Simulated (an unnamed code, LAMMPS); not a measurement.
# Amorphous 29Ga2O3-71GeO2 (mol %) (86 atoms): geometry optimisation, part 3 of 3

How does amorphous 29Ga2O3-71GeO2 (mol %) (86 atoms) relax, and what do bonds, charges and levels look like afterwards?

unnamed code; Kohn-Sham DFT, PBE, PAW (set soft_2), plane waves.

The cell: 14 Ga, 17 Ge and 55 O. The quench rate of 100 K/ps far exceeds what a furnace or splat quench reaches. The starting topology of bonds comes from the classical model. Only the Γ point is sampled, in a cell whose shortest periodic width is 11 Å.

So far. Step 4 (Relaxation): The relaxation changed the energy by -86.1 meV/atom, and atoms moved by 0.47 Å r.m.s., 1.2 Å at most.

### Step 6. Single point at the relaxed geometry

The electronic structure is read at the final geometry, in a run of its own.

Input file input.yaml:

```yaml
crystal:
  lattice:
    - [10.94387, 0.0, 0.0]
    - [0.0, 10.94387, 0.0]
    - [0.0, 0.0, 10.94387]
  atoms:
    - { symbol: Ga, position: [0.22114, 0.70701, 0.04395] }
    - { symbol: Ga, position: [0.52709, 0.0189, 0.2732] }
    - { symbol: Ga, position: [0.56778, 0.06427, 0.00829] }
    - { symbol: Ga, position: [0.21306, 0.23035, 0.80264] }
    - { symbol: Ga, position: [0.77377, 0.70938, 0.63298] }
    - { symbol: Ga, position: [0.44559, 0.56094, 0.1426] }
    - { symbol: Ga, position: [0.4068, 0.02908, 0.68102] }
    - { symbol: Ga, position: [0.54478, 0.30873, 0.12141] }
    - { symbol: Ga, position: [0.69252, 0.01288, 0.73132] }
    - { symbol: Ga, position: [0.01277, 0.04601, 0.77367] }
    - { symbol: Ga, position: [0.43675, 0.79534, 0.82203] }
    - { symbol: Ga, position: [0.83926, 0.98371, 0.28593] }
    - { symbol: Ga, position: [0.64371, 0.79145, 0.20115] }
    - { symbol: Ga, position: [0.21474, 0.21318, 0.50362] }
    - { symbol: Ge, position: [0.87692, 0.67165, 0.34318] }
    - { symbol: Ge, position: [0.56117, 0.86465, 0.51948] }
    - { symbol: Ge, position: [0.27889, 0.00355, 0.97129] }
    - { symbol: Ge, position: [0.63688, 0.28461, 0.81669] }
    - { symbol: Ge, position: [0.40483, 0.46703, 0.88409] }
    - { symbol: Ge, position: [0.23051, 0.02838, 0.26083] }
    - { symbol: Ge, position: [0.71879, 0.67957, 0.91642] }
    - { symbol: Ge, position: [0.8079, 0.4579, 0.11804] }
    - { symbol: Ge, position: [0.17219, 0.82858, 0.63445] }
    - { symbol: Ge, position: [0.91904, 0.14162, 0.52589] }
    - { symbol: Ge, position: [0.83806, 0.93732, 0.99251] }
    - { symbol: Ge, position: [0.01414, 0.6508, 0.83092] }
    - { symbol: Ge, position: [0.93013, 0.35748, 0.87252] }
    - { symbol: Ge, position: [0.70351, 0.24621, 0.35311] }
    - { symbol: Ge, position: [0.51801, 0.58391, 0.64404] }
    - { symbol: Ge, position: [0.16393, 0.7683, 0.33551] }
    - { symbol: Ge, position: [0.44437, 0.38771, 0.4147] }
    - { symbol: O, position: [0.74607, 0.53372, 0.98619] }
    - { symbol: O, position: [0.19812, 0.15591, 0.34827] }
    - { symbol: O, position: [0.11625, 0.91089, 0.27717] }
    - { symbol: O, position: [0.37071, 0.95976, 0.29085] }
    - { symbol: O, position: [0.27761, 0.36756, 0.87177] }
    - { symbol: O, position: [0.58078, 0.6415, 0.19132] }
    - { symbol: O, position: [0.41759, 0.06999, 0.92423] }
    - { symbol: O, position: [0.92586, 0.02013, 0.42113] }
    - { symbol: O, position: [0.21131, 0.06461, 0.10258] }
    - { symbol: O, position: [0.48256, 0.00426, 0.52965] }
    - { symbol: O, position: [0.82577, 0.26475, 0.45535] }
    - { symbol: O, position: [0.48809, 0.73282, 0.57722] }
    - { symbol: O, position: [0.85157, 0.70479, 0.79887] }
    - { symbol: O, position: [0.56544, 0.72454, 0.91537] }
    - { symbol: O, position: [0.52516, 0.39972, 0.78106] }
    - { symbol: O, position: [0.69463, 0.08815, 0.31334] }
    - { symbol: O, position: [0.50201, 0.15242, 0.15828] }
    - { symbol: O, position: [0.871, 0.01788, 0.12598] }
    - { symbol: O, position: [0.70436, 0.34576, 0.20486] }
    - { symbol: O, position: [0.71286, 0.00645, 0.90789] }
    - { symbol: O, position: [0.59, 0.86705, 0.35967] }
    - { symbol: O, position: [0.60737, 0.16122, 0.716] }
    - { symbol: O, position: [0.51981, 0.4963, 0.50966] }
    - { symbol: O, position: [0.24845, 0.69619, 0.21392] }
    - { symbol: O, position: [0.31063, 0.87069, 0.71369] }
    - { symbol: O, position: [0.71023, 0.87242, 0.60784] }
    - { symbol: O, position: [0.52744, 0.93166, 0.76116] }
    - { symbol: O, position: [0.3094, 0.83921, 0.96342] }
    - { symbol: O, position: [0.18262, 0.06616, 0.85462] }
    - { symbol: O, position: [0.03368, 0.23652, 0.8282] }
    - { symbol: O, position: [0.06697, 0.69039, 0.97692] }
    - { symbol: O, position: [0.7899, 0.33699, 0.79444] }
    - { symbol: O, position: [0.5546, 0.26508, 0.41078] }
    - { symbol: O, position: [0.80944, 0.64201, 0.48545] }
    - { symbol: O, position: [0.40363, 0.59938, 0.76742] }
    - { symbol: O, position: [0.33497, 0.58448, 0.00856] }
    - { symbol: O, position: [0.86351, 0.54537, 0.23927] }
    - { symbol: O, position: [0.62262, 0.23196, 0.97227] }
    - { symbol: O, position: [0.10032, 0.69629, 0.70237] }
    - { symbol: O, position: [0.78302, 0.78424, 0.02869] }
    - { symbol: O, position: [0.95869, 0.93571, 0.88898] }
    - { symbol: O, position: [0.80879, 0.80611, 0.27397] }
    - { symbol: O, position: [0.03395, 0.67712, 0.36566] }
    - { symbol: O, position: [0.00155, 0.4906, 0.8133] }
    - { symbol: O, position: [0.29642, 0.16346, 0.65885] }
    - { symbol: O, position: [0.22688, 0.78432, 0.48588] }
    - { symbol: O, position: [0.9146, 0.36293, 0.03883] }
    - { symbol: O, position: [0.86217, 0.08458, 0.67489] }
    - { symbol: O, position: [0.66542, 0.60397, 0.70941] }
    - { symbol: O, position: [0.07494, 0.95465, 0.64018] }
    - { symbol: O, position: [0.05607, 0.21536, 0.56745] }
    - { symbol: O, position: [0.59, 0.93594, 0.12894] }
    - { symbol: O, position: [0.44261, 0.42302, 0.25284] }
    - { symbol: O, position: [0.30359, 0.35637, 0.47975] }
    - { symbol: O, position: [0.49925, 0.43976, 0.02367] }
kpoints:
  mp_grid: { grid: [1, 1, 1] }
hamiltonian:
  xc: pbe
scf:
  occupations: { method: fixed }
output:
  forces: true
  stress: true
  populations: true
  dos:
    method: { smearing: { sigma: 0.1 } }
    de: 0.1
    projected: { site_lists: { Ga: [Ga], Ge: [Ge], O: [O] } }
  eigenvalues: true
  write_density: true
  write_potential: true
  volumetric_format: npy
```

Command:

```
$ dft run input.yaml --threads 4 --pin off --max-ram 8192MiB --backend cpu --events-out ev --progress --plain --runs-dir out
```

Numbers of over 12 decimals in the logs are rounded to 6 here.

Output:

```text
[...]
Crystal: 86 atoms, lattice volume = 1310.729 Å³
Basis set: ecut = 420 eV, 25677 PW (Γ), exchange–correlation on 150×150×150 points (8 copies of the dense FFT grid, shifted against one another)
Bands: 461, of which v1, the nominal top of the filled ones, is band 375 counted from 1 (374 counted from 0)
Symmetry: 1 space group operations
[...]
k-points: 1
[...]
SCF iter   1: F=—  HF=-157182.517983 eV  |F-HF|=—  |Δ(HF+E_count)|=         —  Δρ=2.72e-3  dr2=1.32e-1  ethr=1.77e-3  ⟨swp⟩=5.0  Hψ=1630  notcnv=0  defer=84
[...]
SCF iter  10: F=-157182.495315 eV  HF=-157182.495315 eV  |F-HF|=2.36e-8  |Δ(HF+E_count)|=   2.71e-8  Δρ=1.63e-6  dr2=3.60e-8  ethr=1.33e-11  ⟨swp⟩=15.0  Hψ=3634  notcnv=0
SCF 1 converged in 10 iterations: F = -157182.495315 eV  dr2 = 3.60e-8
[...]
WARN: The input density's exchange-correlation potential varies sharply where the density is thin. Do not read a vacuum level from v_tot or v_xc, or from such a field of the output density. On a cell that repeats whose density bears no net charge and no dipole along the vacuum's axis use v_es (v_loc + v_h of the components); [...]
SCF converged after 10 iterations
Free energy (F): -157182.495315 eV
[...]
Internal energy: -157182.495315 eV  (E = F + TS)
E sigma→0 (E₀):  -157182.495315 eV
Fermi energy:    3.508270 eV
[...]
--- Forces (eV/Å), atoms counted from 1 ---
  atom   1  Ga     0.00817552    -0.00814932     0.00007442
  atom   2  Ga     0.00763700    -0.02164254    -0.03550031
  atom   3  Ga    -0.00086429    -0.01057131     0.01286997
  atom   4  Ga     0.01260014     0.01363767    -0.00221365
  atom   5  Ga     0.00794231     0.00255846     0.00460905
  atom   6  Ga    -0.01094378    -0.00450167     0.00415074
  atom   7  Ga    -0.01765279     0.01990005     0.02264318
  atom   8  Ga    -0.02502739    -0.00177874    -0.00521677
  atom   9  Ga     0.00389400     0.00384258    -0.00343540
  atom  10  Ga    -0.01673562    -0.00295229     0.01016985
  atom  11  Ga    -0.01243752    -0.00178864    -0.00913050
  atom  12  Ga     0.00541377    -0.02157150    -0.00815415
  atom  13  Ga    -0.01672683     0.00995477     0.00946434
  atom  14  Ga     0.00884593     0.00745072     0.03821201
[...]
atom  85  O     -0.00174540    -0.01047414     0.00603277
  atom  86  O     -0.00731790     0.00820795    -0.01031615
  max |Σ_I F_I| component: 4.01e-5 eV/Å
--- Stress (GPa, compression-positive) ---
       -3.138306      -0.140377       0.296964
       -0.140377      -2.954766       0.396027
        0.296964       0.396027      -5.046812
  P = ⅓ Tr σ = -3.7133 GPa (-37.133 kbar)
--- Band table (eV) ---
[...]
--- Löwdin populations: 86 sites ---
  site symbol       q [e]
     0     Ga     11.9110
     1     Ga     11.9529
     2     Ga     11.9406
[...]
85      O      6.6783
  spilling = 0.004407 (of n_electrons = 750.000000)
```

The job ended after 12 s (4 threads of Intel Xeon 6975P-C (Granite Rapids), shared host; peak memory 2.1 GiB; 44 s of CPU time).

The program notes that the exchange-correlation potential is rough where the density is thin.

The run gave:

* free energy: -157182.4953 eV
* free energy per atom: -1827.7034 eV/atom
* SCF cycles: 10
* pressure: -3.713 GPa
* r.m.s. force component: 0.0106 eV/Å
* longest force: 0.04227 eV/Å
* Fermi energy: 3.508 eV
* gap (highest filled to lowest empty level): 1.486 eV
* spilling of the projection: 0.004407

Löwdin charges by element and coordination (they lack the spilled electrons, 0.038 e an atom on average):

| element | coordination | atoms | mean charge (e) | spread | least | most |
| --- | --- | --- | --- | --- | --- | --- |
| Ga | all | 14 | 1.06 | 0.026 | 1.03 | 1.10 |
| Ga | 4 | 7 | 1.09 | 0.0187 | 1.05 | 1.10 |
| Ga | 5 | 7 | 1.04 | 0.0103 | 1.03 | 1.06 |
| Ge | all | 17 | 1.56 | 0.021 | 1.52 | 1.61 |
| Ge | 4 | 16 | 1.56 | 0.0207 | 1.52 | 1.61 |
| Ge | 5 | 1 | 1.54 | 0 | 1.54 | 1.54 |
| O | all | 55 | -0.693 | 0.0226 | -0.731 | -0.643 |
| O | 2 | 33 | -0.708 | 0.0138 | -0.731 | -0.680 |
| O | 3 | 22 | -0.671 | 0.0133 | -0.698 | -0.643 |

Density of states as counts of states in windows of 1 eV (from the Fermi level), total and the larger projections:

```csv
from (eV),to (eV),total,O p,Ge p,Ge s
-10,-9,2.0,1.1,0.0,0.7
-9,-8,11.1,6.0,0.3,3.4
-8,-7,12.0,6.8,0.5,2.8
-7,-6,15.5,9.3,0.9,1.7
-6,-5,25.3,17.1,2.9,0.6
-5,-4,35.0,25.7,4.8,0.3
-4,-3,38.6,30.0,3.3,0.3
-3,-2,50.4,42.8,2.3,0.2
-2,-1,80.7,75.5,1.2,0.1
-1,0,58.3,56.1,0.4,0.1
0,1,1.1,1.1,0.0,0.0
1,2,2.0,0.4,0.0,0.6
2,3,1.9,0.5,0.2,0.6
3,4,11.0,3.0,0.9,2.7
4,5,16.8,4.5,1.4,3.4
```

With fixed occupations the program's Fermi level is the highest filled level; weight inside the gap is the broadening of levels at its edges.

Between -25 and -10 eV lie 420 more states.

The levels nearest the highest filled one (over half full), pooled over k-points and spins:

| level less the highest filled one (eV) | occupation |
| --- | --- |
| -0.414 | 2 |
| -0.379 | 2 |
| -0.302 | 2 |
| -0.201 | 2 |
| -0.122 | 2 |
| 0 | 2 |
| 1.49 | 0 |
| 2.91 | 0 |
| 3.13 | 0 |
| 3.53 | 0 |
| 3.57 | 0 |
| 3.71 | 0 |

Mean Löwdin charges: Ga +1.06, Ge +1.56, O -0.69 e (they miss 0.44 % of the electrons, so they add up to more than the cell's charge).

A closer look about O76, whose charge lies farthest from its element's mean: 8 atoms, nearest first, numbered in the order of the input, with positions taken from that point.

```csv
atom,x,y,z,distance (Å),bonds,Löwdin charge (e)
O76,0.00,0.00,0.00,0.00,3,-0.64
Ga7,1.21,-1.47,0.24,1.92,4,1.05
Ga4,-0.91,0.73,1.57,1.96,4,1.10
Ga14,-0.89,0.54,-1.70,2.00,4,1.10
O60,-1.25,-1.06,2.14,2.70,3,-0.67
O82,-2.63,0.57,-1.00,2.87,2,-0.70
O85,0.08,2.11,-1.96,2.88,2,-0.71
O41,2.04,-1.74,-1.41,3.03,2,-0.68
```

The column of bonds counts only the pairs O-Ge within 2.27 Å, O-Ga within 2.50 Å; other neighbours, such as metal atoms beside each other in a compound, aren't counted, and periodic images can show an atom twice.

### Step 7. What came out

```
energy change in the relaxation                  : -86.09 meV/atom
r.m.s. displacement                              : 0.4653 Å
largest displacement                             : 1.16 Å
free energy per atom                             : -1827.7034 eV/atom
pressure                                         : -3.713 GPa
r.m.s. force component                           : 0.0106 eV/Å
gap (highest filled to lowest empty level) : 1.486 eV
wall time of the 3 DFT runs                      : 2.4 min
```

Relaxation lowers the energy by 86.1 meV/atom and moves atoms by 0.47 Å r.m.s.; the r.m.s. force component goes from 0.92 to 0.011 eV/Å. By the final cutoffs 7 of 134 bonded pairs parted and 5 joined. First to last step the energy falls by 7.403 eV; the largest move, 1.16 Å, is that of O85, with 1 other atom within 2 % of it. The O-Ga bonds go from 2.016 Å (spread 0.125) to 1.956 Å (spread 0.117), and their number from 66 to 63. Counting bonds as in the table, 50 % of Ga atoms have 4 and as many 5, 94 % of Ge atoms have 4 and 60 % of O atoms have 2 bonded neighbours. 60 % of the oxygens bridge two formers (Ge and Ga) and 0 % are non-bridging; 40 % join three. The highest filled and lowest empty levels differ by 1.49 eV (at Γ alone); a semilocal functional tends to put such gaps too low. In a disordered cell it changes from sample to sample, and tail or defect levels can set it.

**Limits.** The network of bonds at the start is that of the classical potential that made the cell; in DFT 7 of its 134 bonded pairs passed out of the cutoffs and 5 came within them. The pressure of -3.7 GPa says that the cell would shrink at this level of theory.

[Logs are printed without paths, hosts, clocks, repeated set-up lines and the standing remarks that a program may print on its own settings, such as how far it seeks lower states.]

[Hosts, paths, dates, database ids (printed as entryN), source tags and the programs' standing remarks are cut or masked in the printed files.]
